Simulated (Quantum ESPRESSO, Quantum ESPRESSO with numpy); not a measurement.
# Strain and the band edges of KMgBr3 (invented, perovskite type), part 2 of 2

What does a small strain do to the gap and valleys of KMgBr3 (invented, perovskite type)? The cell was relaxed beforehand at this level; its volume lies 0.3 % under that of the starting entry.

Quantum ESPRESSO 7.5; DFT PBE, scalar-relativistic, plane waves, GBRV ultrasoft pseudopotentials.

So far. Step 6 (Ground state of the strained cell: uniform, -1 %): The run ends at a pressure of 0.82 GPa. Step 8 (Ground state of the strained cell: along z, +1 %): The run ends at a pressure of -0.25 GPa.

**10. Ground state of the strained cell: along z, -1 %**

The opposite sign, so that central differences cancel the even orders.

The cell differs from the one that the last finished run ended in (c 5.408 → 5.301 Å).

scf.in

```
&CONTROL
  calculation = 'scf'
  prefix      = 'x'
  outdir      = './tmp'
  pseudo_dir  = './pseudo'
  tprnfor     = .true.
  tstress     = .true.
/
&SYSTEM
  ibrav       = 0
  nat         = 5
  ntyp        = 3
  ecutwfc     = 45.0
  ecutrho     = 270.0
  occupations = 'fixed'
  nbnd        = 22
/
&ELECTRONS
  conv_thr         = 1.0d-10
  mixing_beta      = 0.7
  electron_maxstep = 100
/
ATOMIC_SPECIES
 K      39.0983  K.upf
 Mg     24.3050  Mg.upf
 Br     79.9040  Br.upf
CELL_PARAMETERS angstrom
     5.354254915    0.000000000    0.000000000
     0.000000000    5.354254915    0.000000000
     0.000000000    0.000000000    5.300712366
ATOMIC_POSITIONS crystal
 K      0.000000000   0.000000000   0.000000000
 Mg     0.500000000   0.500000000   0.500000000
 Br     0.500000000   0.500000000   0.000000000
 Br     0.500000000   0.000000000   0.500000000
 Br     0.000000000   0.500000000   0.500000000
K_POINTS automatic
 4 4 4 0 0 0
```

Command:

```console
$ OMP_NUM_THREADS=1 mpirun -n 4 pw.x -nk 4 -in scf.in > scf.out
```

The program printed:

```text
[banner, memory and clock lines left out]
Program PWSCF v.7.5

     Message from routine setup:
     using ibrav=0 with symmetry is DISCOURAGED, use correct ibrav instead

     G-vector sticks info

     bravais-lattice index     =            0
     lattice parameter (alat)  =      10.1181  a.u.
     unit-cell volume          =    1025.4841 (a.u.)^3
     number of atoms/cell      =            5
     number of atomic types    =            3
     number of electrons       =        40.00
[...]
atom    5 type  3   force =     0.00000000    0.00000000    0.00000000

     Total force =     0.000000     Total SCF correction =     0.000000

     Computing stress (Cartesian axis) and pressure

          total   stress  (Ry/bohr**3)                   (kbar)     P=        2.65
[...]
0.00000000   0.00001064   0.00000000            0.00        1.57        0.00
   0.00000000   0.00000000   0.00003274            0.00        0.00        4.82

     XML data file, charge density, pseudopotentials, collected wavefunctions
[key lines of the parts left out:]
!    total energy              =    -323.42673692 Ry
convergence has been achieved in   9 iterations
```

The job ended after 36 s (4 MPI ranks of Intel Xeon Platinum 8488C (Sapphire Rapids), shared host; peak memory 0.17 GiB; 2.3 min of CPU time).

The run ends at a pressure of 0.27 GPa.

**11. Strained cell: along z, -1 %**

bands.in

```
&CONTROL
  verbosity = 'high'
  calculation = 'bands'
  prefix      = 'x'
  outdir      = './tmp'
  pseudo_dir  = './pseudo'
/
&SYSTEM
  nbnd = 29
  ibrav       = 0
  nat         = 5
  ntyp        = 3
  ecutwfc     = 45.0
  ecutrho     = 270.0
  occupations = 'fixed'
/
&ELECTRONS
  diago_full_acc = .true.
  diago_thr_init = 1.0d-9
  conv_thr         = 1.0d-10
  mixing_beta      = 0.7
  electron_maxstep = 100
/
ATOMIC_SPECIES
 K      39.0983  K.upf
 Mg     24.3050  Mg.upf
 Br     79.9040  Br.upf
CELL_PARAMETERS angstrom
     5.354254915    0.000000000    0.000000000
     0.000000000    5.354254915    0.000000000
     0.000000000    0.000000000    5.300712366
ATOMIC_POSITIONS crystal
 K      0.000000000   0.000000000   0.000000000
 Mg     0.500000000   0.500000000   0.500000000
 Br     0.500000000   0.500000000   0.000000000
 Br     0.500000000   0.000000000   0.500000000
 Br     0.000000000   0.500000000   0.500000000
K_POINTS crystal
 2
   0.000000000  0.000000000  0.000000000 1
   0.500000000  0.500000000  0.500000000 1
```

Command:

```console
$ OMP_NUM_THREADS=1 mpirun -n 4 pw.x -nk 4 -in bands.in > bands.out
```

The program printed:

```text
[banner, memory and clock lines left out]
Program PWSCF v.7.5

     Atomic positions and unit cell read from directory:
     ./tmp/x.save/

     Message from routine setup:
     using ibrav=0 with symmetry is DISCOURAGED, use correct ibrav instead

     Message from routine divide_et_impera:
     suboptimal parallelization: some nodes have no k-points

     G-vector sticks info

     bravais-lattice index     =            0
     lattice parameter (alat)  =      10.1181  a.u.
     unit-cell volume          =    1025.4841 (a.u.)^3
     number of atoms/cell      =            5
[...]
-72.6084 -39.3714 -39.3714 -39.3707 -26.3701 -11.2928 -10.5734 -10.5594
    -9.8338  -9.8338  -9.8330  -0.5827  -0.5614  -0.5614   1.6642   1.6642
     1.6761   1.9648   1.9750   1.9750   5.1516   6.7612   8.6079   8.6336
     8.9865   9.0263   9.0263  11.9028  11.9028

          k = 0.5000 0.5000 0.5051 (  5224 PWs)   bands (ev):

   -72.6085 -39.3715 -39.3715 -39.3708 -26.3695 -10.8136 -10.7731 -10.7731
    -9.8426  -9.8421  -9.8421  -2.2616   0.1947   0.1947   0.2297   1.3588
     1.3668   2.4336   2.4559   2.4559   7.7904   8.0897   8.0897   8.1663
    10.6673  10.6673  10.6827  11.3203  11.3750

     XML data file, pseudopotentials, collected wavefunctions
```

It took 6 s on 4 MPI ranks; peak memory 0.14 GiB.

From the highest filled level of the list; bands 1 to 20 are filled. Levels at the listed points:

| k1 | k2 | k3 | band 18 (eV) | band 19 (eV) | band 20 (eV) | band 21 (eV) | band 22 (eV) | band 23 (eV) |
| --- | --- | --- | --- | --- | --- | --- | --- | --- |
| 0 | 0 | 0 | -0.491 | -0.4808 | -0.4808 | 2.696 | 4.305 | 6.152 |
| 0.5 | 0.5 | 0.5 | -0.0223 | 0 | 0 | 5.335 | 5.634 | 5.634 |

**12. Ground state of the strained cell: shear along [111], +1 %**

A shear along [111] gives the trigonal potential and C44.

The cell differs from the one that the last finished run ended in (c 5.301 → 5.355 Å, α 90.0 → 88.8°, β 90.0 → 88.8°, γ 90.0 → 88.8°).

Changes to scf.in since step 10:

```diff
@@ -27,5 +27,5 @@
 CELL_PARAMETERS angstrom
-     5.354254915    0.000000000    0.000000000
-     0.000000000    5.354254915    0.000000000
-     0.000000000    0.000000000    5.300712366
+     5.354254915    0.053542549    0.053542549
+     0.053542549    5.354254915    0.053542549
+     0.053542549    0.053542549    5.354254915
 ATOMIC_POSITIONS crystal
```

Command:

```console
$ OMP_NUM_THREADS=1 mpirun -n 4 pw.x -nk 4 -in scf.in > scf.out
```

The program printed:

```text
[banner, memory and clock lines left out]
Program PWSCF v.7.5

     Message from routine setup:
     using ibrav=0 with symmetry is DISCOURAGED, use correct ibrav instead

     G-vector sticks info

     bravais-lattice index     =            0
     lattice parameter (alat)  =      10.1191  a.u.
     unit-cell volume          =    1035.5338 (a.u.)^3
     number of atoms/cell      =            5
     number of atomic types    =            3
     number of electrons       =        40.00
[...]
atom    5 type  3   force =     0.00000000   -0.00000000   -0.00000000

     Total force =     0.000000     Total SCF correction =     0.000000

     Computing stress (Cartesian axis) and pressure

          total   stress  (Ry/bohr**3)                   (kbar)     P=        0.14
[...]
-0.00001837   0.00000098  -0.00001837           -2.70        0.14       -2.70
  -0.00001837  -0.00001837   0.00000098           -2.70       -2.70        0.14

     XML data file, charge density, pseudopotentials, collected wavefunctions
[key lines of the parts left out:]
!    total energy              =    -323.42640249 Ry
convergence has been achieved in   9 iterations
```

Run time: 34 s. Hardware: 4 MPI ranks; peak memory 0.16 GiB.

The run ends at a pressure of 0.01 GPa.

**13. Strained cell: shear along [111], +1 %**

Changes to bands.in since step 11:

```diff
@@ -28,5 +28,5 @@
 CELL_PARAMETERS angstrom
-     5.354254915    0.000000000    0.000000000
-     0.000000000    5.354254915    0.000000000
-     0.000000000    0.000000000    5.300712366
+     5.354254915    0.053542549    0.053542549
+     0.053542549    5.354254915    0.053542549
+     0.053542549    0.053542549    5.354254915
 ATOMIC_POSITIONS crystal
```

Command:

```console
$ OMP_NUM_THREADS=1 mpirun -n 4 pw.x -nk 4 -in bands.in > bands.out
```

The program printed:

```text
[banner, memory and clock lines left out]
Program PWSCF v.7.5

     Atomic positions and unit cell read from directory:
     ./tmp/x.save/

     Message from routine setup:
     using ibrav=0 with symmetry is DISCOURAGED, use correct ibrav instead

     Message from routine divide_et_impera:
     suboptimal parallelization: some nodes have no k-points

     G-vector sticks info

     bravais-lattice index     =            0
     lattice parameter (alat)  =      10.1191  a.u.
     unit-cell volume          =    1035.5338 (a.u.)^3
     number of atoms/cell      =            5
[...]
-72.7226 -39.4862 -39.4862 -39.4820 -26.4643 -11.3439 -10.6359 -10.6359
    -9.9270  -9.9270  -9.9270  -0.6733  -0.5881  -0.5881   1.5495   1.5495
     1.6631   1.8093   1.9461   1.9461   5.0225   6.6711   8.5310   8.5310
     8.9359   8.9359   9.0006  11.6089  11.9375

          k = 0.4902 0.4902 0.4902 (  5274 PWs)   bands (ev):

   -72.7226 -39.4862 -39.4862 -39.4820 -26.4637 -10.8855 -10.8331 -10.8331
    -9.9357  -9.9349  -9.9349  -2.2990   0.1268   0.1698   0.1698   1.2829
     1.2829   2.3541   2.3747   2.3747   7.7058   7.9523   7.9523   8.1405
    10.4368  10.6463  10.6463  11.2442  11.2442

     XML data file, pseudopotentials, collected wavefunctions
```

Wall time 5.8 s (4 MPI ranks); peak memory 0.14 GiB.

From the highest filled level of the list; bands 1 to 20 are filled. Levels at the listed points:

```
 k1   k2   k3  band 18 (eV)  band 19 (eV)  band 20 (eV)  band 21 (eV)  band 22 (eV)  band 23 (eV)
  0    0    0       -0.5655       -0.4287       -0.4287         2.648         4.296         6.156
0.5  0.5  0.5       -0.0207             0             0         5.331         5.578         5.578
```

**14. Ground state of the strained cell: shear along [111], -1 %**

The opposite sign, so that central differences cancel the even orders.

The cell differs from the one that the last finished run ended in (α 88.8 → 91.1°, β 88.8 → 91.1°, γ 88.8 → 91.1°).

Changes to scf.in since step 12:

```diff
@@ -27,5 +27,5 @@
 CELL_PARAMETERS angstrom
-     5.354254915    0.053542549    0.053542549
-     0.053542549    5.354254915    0.053542549
-     0.053542549    0.053542549    5.354254915
+     5.354254915   -0.053542549   -0.053542549
+    -0.053542549    5.354254915   -0.053542549
+    -0.053542549   -0.053542549    5.354254915
 ATOMIC_POSITIONS crystal
```

Command:

```console
$ OMP_NUM_THREADS=1 mpirun -n 4 pw.x -nk 4 -in scf.in > scf.out
```

The program printed:

```text
[banner, memory and clock lines left out]
Program PWSCF v.7.5

     Message from routine setup:
     using ibrav=0 with symmetry is DISCOURAGED, use correct ibrav instead

     G-vector sticks info

     bravais-lattice index     =            0
     lattice parameter (alat)  =      10.1191  a.u.
     unit-cell volume          =    1035.5297 (a.u.)^3
     number of atoms/cell      =            5
     number of atomic types    =            3
     number of electrons       =        40.00
[...]
atom    5 type  3   force =    -0.00000000   -0.00000000   -0.00000000

     Total force =     0.000000     Total SCF correction =     0.000000

     Computing stress (Cartesian axis) and pressure

          total   stress  (Ry/bohr**3)                   (kbar)     P=        0.14
[...]
0.00001808   0.00000097   0.00001808            2.66        0.14        2.66
   0.00001808   0.00001808   0.00000097            2.66        2.66        0.14

     XML data file, charge density, pseudopotentials, collected wavefunctions
[key lines of the parts left out:]
!    total energy              =    -323.42639866 Ry
convergence has been achieved in   9 iterations
```

It took 30 s on 4 MPI ranks; peak memory 0.16 GiB.

The run ends at a pressure of 0.01 GPa.

**15. Strained cell: shear along [111], -1 %**

Changes to bands.in since step 13:

```diff
@@ -28,5 +28,5 @@
 CELL_PARAMETERS angstrom
-     5.354254915    0.053542549    0.053542549
-     0.053542549    5.354254915    0.053542549
-     0.053542549    0.053542549    5.354254915
+     5.354254915   -0.053542549   -0.053542549
+    -0.053542549    5.354254915   -0.053542549
+    -0.053542549   -0.053542549    5.354254915
 ATOMIC_POSITIONS crystal
```

Command:

```console
$ OMP_NUM_THREADS=1 mpirun -n 4 pw.x -nk 4 -in bands.in > bands.out
```

The program printed:

```text
[banner, memory and clock lines left out]
Program PWSCF v.7.5

     Atomic positions and unit cell read from directory:
     ./tmp/x.save/

     Message from routine setup:
     using ibrav=0 with symmetry is DISCOURAGED, use correct ibrav instead

     Message from routine divide_et_impera:
     suboptimal parallelization: some nodes have no k-points

     G-vector sticks info

     bravais-lattice index     =            0
     lattice parameter (alat)  =      10.1191  a.u.
     unit-cell volume          =    1035.5297 (a.u.)^3
     number of atoms/cell      =            5
[...]
-72.7226 -39.4876 -39.4833 -39.4833 -26.4644 -11.3439 -10.6360 -10.6360
    -9.9276  -9.9268  -9.9268  -0.6443  -0.6443  -0.5606   1.5279   1.6087
     1.6087   1.8739   1.8739   1.9702   5.0224   6.6712   8.5314   8.5314
     8.8947   8.9890   8.9890  11.7131  11.7131

          k = 0.5103 0.5103 0.5103 (  5286 PWs)   bands (ev):

   -72.7226 -39.4876 -39.4833 -39.4833 -26.4638 -10.8679 -10.8679 -10.8159
    -9.9355  -9.9352  -9.9352  -2.2989   0.1400   0.1400   0.1867   1.2827
     1.2827   2.3633   2.3633   2.3769   7.7016   7.8964   8.0765   8.0765
    10.5022  10.5022  10.7283  11.2420  11.2420

     XML data file, pseudopotentials, collected wavefunctions
```

Run time: 5.1 s. Hardware: 4 MPI ranks; peak memory 0.14 GiB.

From the highest filled level of the list; bands 1 to 20 are filled. Levels at the listed points:

| k1 | k2 | k3 | band 18 (eV) | band 19 (eV) | band 20 (eV) | band 21 (eV) | band 22 (eV) | band 23 (eV) |
| --- | --- | --- | --- | --- | --- | --- | --- | --- |
| 0 | 0 | 0 | -0.503 | -0.503 | -0.4068 | 2.646 | 4.294 | 6.154 |
| 0.5 | 0.5 | 0.5 | -0.0136 | -0.0136 | 0 | 5.325 | 5.519 | 5.699 |

**16. Deformation potentials**

Levels of different cells share no zero. Differences between bands need none; single edges are taken against the potential at the nuclei and a deep semicore band.

This step: DFT PBE, scalar-relativistic, plane waves, GBRV ultrasoft pseudopotentials (Quantum ESPRESSO with numpy post-processing).

Numbers from this step:

```yaml
bulk_modulus: 25.6 GPa
conduction_volume_potential: -1.218 eV, from the deepest semicore band
valence_volume_potential: 2.505 eV, from the deepest semicore band
c11: 45.9 GPa
c12: 15.4 GPa
c44: 13.4 GPa
effective_acoustic_potentials: 1.22 eV, electrons, as the scattering model takes them: the volume part, with a shear part where a uniaxial potential or b and d were obtained; below cubic symmetry the r.m.s. over the strain directions that were run, each counted once
volume_deformation_potential_of_the_gap: -3.723 eV, dE_gap/dlnV
pressure_coefficient_of_the_gap: 145.3 meV/GPa
```

Central differences at +-0.01; hydro per unit volume strain; trig: xy = yz = xz; mean over a degenerate set; potential at the nuclei: smooth potential under a Gaussian of 0.2 Å, mean over atoms; neither reference gives absolute potentials. Deformation, by row:

```csv
strain,band,point,kx (Å⁻¹),ky (Å⁻¹),kz (Å⁻¹),"dE/d(strain), from the electrostatic potential at the nuclei (eV)",the same from the deepest semicore band (eV),lowest branch less the mean (eV),highest branch less the mean (eV)
hydro,conduction,Γ,0,0,0,-3.657,-1.218,-,-
hydro,valence,R,-0.587,-0.587,-0.587,0.066,2.505,0,0
zz,conduction,Γ,0,0,0,-3.661,-1.221,-,-
zz,valence,R,-0.587,-0.587,-0.587,0.068,2.509,-0.74,1.479
trig,conduction,Γ,0,0,0,0.005,0.006,-,-
trig,valence,R,-0.587,-0.587,-0.587,-0.003,-0.002,-1.143,0.572
```

One per cent more volume, by uniform scaling, moves the gap of 2.66 eV by -37 meV.

**17. Outcome**

```
bulk modulus                            : 25.6 GPa
conduction volume potential             : -1.218 eV, from the deepest semicore band
valence volume potential                : 2.505 eV, from the deepest semicore band
C11                                     : 45.9 GPa
C12                                     : 15.4 GPa
C44                                     : 13.4 GPa
effective acoustic potentials           : 1.22 eV, electrons, as the scattering model takes them: the volume part, with a shear part where a uniaxial potential or b and d were obtained; below cubic symmetry the r.m.s. over the strain directions that were run, each counted once
volume deformation potential of the gap : -3.723 eV, dE_gap/dlnV
pressure coefficient of the gap         : 145.3 meV/GPa
```

In words: The gap changes by -3.72 eV per unit of uniform volume strain, and by 145 meV per GPa of hydrostatic pressure. Uniform shrinking of the cell opens the gap. Differences between bands need no reference. Shifts of a single edge depend on the reference, and neither one used here is absolute. Spin–orbit coupling is left out, which can shift and split bands of the heavier elements. The structure was built on a prototype and is not known to exist; its stability against other structures was not tested.

[Launcher and loader lines and one remark on files are left out of these logs.]

[Logs are printed without paths, hosts, clocks, repeated set-up lines and the standing remarks that a program may print on its own settings, such as how far it seeks lower states.]

[Hosts, paths, dates, database ids (printed as entryN), source tags and the programs' standing remarks are cut or masked in the printed files.]
